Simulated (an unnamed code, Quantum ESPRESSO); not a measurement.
**Al3Os (Pm-3m): what goes wrong in a phonon run**

What do faulty inputs do to a phonon run on Al3Os (Pm-3m)?

Program: Quantum ESPRESSO 7.5. Level of theory: DFT PBE, scalar-relativistic, plane waves, SPMS norm-conserving pseudopotentials. Results are calculated unless marked as measured.

Most raw output is cut from this account.

The structure was built from a prototype and need not be the compound's stable phase.

## Step 1: Starting point

Symmetry: Pm-3m, No. 221, cubic system. The conventional cell has a = 3.870 Å, b = 3.870 Å, c = 3.870 Å, α = 90.00°, β = 90.00°, γ = 90.00°. Os has 12 Al at 2.74 Å nearest. Nearest to Al lie 4 Os at 2.74 Å and 8 Al at 2.74 Å. Farther neighbours are not listed.

## Step 2: Self-consistent run for the response

Perturbation theory inherits every error of the wavefunctions, so the threshold is set near the limit of the arithmetic. Occupations are smeared.

Input file scf.in:

```
&CONTROL
  calculation = 'scf'
  prefix      = 'x'
  outdir      = './tmp'
  pseudo_dir  = './pseudo'
  tprnfor     = .true.
  tstress     = .true.
/
&SYSTEM
  ibrav       = 1
  celldm(1)   = 7.31270425
  nat         = 4
  ntyp        = 2
  ecutwfc     = 60.0
  occupations = 'smearing'
  smearing    = 'mv'
  degauss     = 0.02
/
&ELECTRONS
  conv_thr         = 1.0d-12
  mixing_beta      = 0.7
  electron_maxstep = 100
/
ATOMIC_SPECIES
 Os    190.2300  Os.upf
 Al     26.9815  Al.upf
ATOMIC_POSITIONS crystal
 Os     0.000000000   0.000000000   0.000000000
 Al     0.000000000   0.500000000   0.500000000
 Al     0.500000000   0.000000000   0.500000000
 Al     0.500000000   0.500000000   0.000000000
K_POINTS automatic
 8 8 8 0 0 0
```

On the command line:

```console
$ OMP_NUM_THREADS=1 mpirun -n 4 pw.x -nk 4 -in scf.in > scf.out
```

Elapsed: 10 s, on 4 MPI ranks of Arm Neoverse V2, shared host; 41 s of CPU time.

Numbers from this step:

- volume per atom: 14.49 Å³
- pressure: -0.001 GPa
- gap on the k-mesh: 0 eV

The cell stands at -0.001 GPa, close enough for phonons.

## Step 3: Zone-centre response

At q = 0 one unit cell holds all displacements; symmetry groups them into irreducible representations that are solved one by one. With smeared occupations no response to a homogeneous field can be asked.

Input file ph.in:

```
phonons
&INPUTPH
  prefix       = 'x'
  outdir       = './tmp'
  fildyn       = 'g.dyn'
  tr2_ph       = 1.0d-18
  alpha_mix(1) = 0.4
  nmix_ph      = 8
/
0.000000000000 0.000000000000 0.000000000000
```

On the command line:

```console
$ OMP_NUM_THREADS=1 mpirun -n 4 ph.x -nk 4 -in ph.in > ph.out
```

Elapsed: 4.1 min, on 4 MPI ranks; 17 min of CPU time.

Numbers from this step:

```yaml
largest_acoustic_frequency_at_the_zone_centre_before_the_sum_rule: 1.11 cm⁻¹
highest_optical_zone_centre_mode_no_lo_to_term: 366.9 cm⁻¹
lowest_optical_zone_centre_mode: 145.1 cm⁻¹
```

The acoustic modes at Γ come out as far as 1.1 cm⁻¹ from zero, where they should vanish, a small numerical error.

## Step 4: Self-consistent run for the response: a wrong count of atoms

Edit scf.in of step 2 so:

```diff
@@ -11,3 +11,3 @@
   celldm(1)   = 7.31270425
-  nat         = 4
+  nat         = 5
   ntyp        = 2
@@ -19,5 +19,5 @@
 &ELECTRONS
-  conv_thr         = 1.0d-12
+  conv_thr         = 1.0d-10
   mixing_beta      = 0.7
-  electron_maxstep = 100
+  electron_maxstep = 60
 /
```

On the command line:

```console
$ OMP_NUM_THREADS=1 mpirun -n 4 pw.x -nk 4 -in scf.in > scf.out
```

It took 0.5 s on 4 MPI ranks.

The program refused the input: “Error in routine read_cards (5): wrong number of columns in ATOMIC_POSITIONS”.

The fault: a wrong count of atoms.

The count has to match the list of positions.

## Step 5: Linear response at Γ: a field response of a metal

It starts from a fresh copy of the ground state of step 2.

Edit ph.in of step 3 so:

```diff
@@ -4,4 +4,5 @@
   outdir       = './tmp'
-  fildyn       = 'g.dyn'
+  fildyn       = 'b.dyn'
   tr2_ph       = 1.0d-18
+  epsil        = .true.
   alpha_mix(1) = 0.4
```

On the command line:

```console
$ OMP_NUM_THREADS=1 mpirun -n 4 ph.x -nk 4 -in ph.in > ph.out
```

Run time: 0.76 s. Hardware: 4 MPI ranks.

The program refused the input: “Error in routine phq_readin (1): no elec. field with metals”.

The fault: a field response of a metal.

A metal screens a static field, so ε∞ and Born charges aren't defined; the key has to go.

## Step 6: Summary of results

| Item | Value |
| --- | --- |
| A wrong count of atoms (pw.x) | refused: Error in routine read_cards (5): wrong number of columns in ATOMIC_POSITIONS |
| A field response of a metal (ph.x) | refused: Error in routine phq_readin (1): no elec. field with metals |

An error message ends the chain for a wrong count of atoms and a field response of a metal.

[Host names and launcher messages were left out of these logs when they were recorded.]

[Logs are printed without paths, hosts, clocks, repeated set-up lines and the standing remarks that a program may print on its own settings, such as how far it seeks lower states.]

[Hosts, paths, dates, database ids (printed as entryN), source tags and the programs' standing remarks are cut or masked in the printed files.]
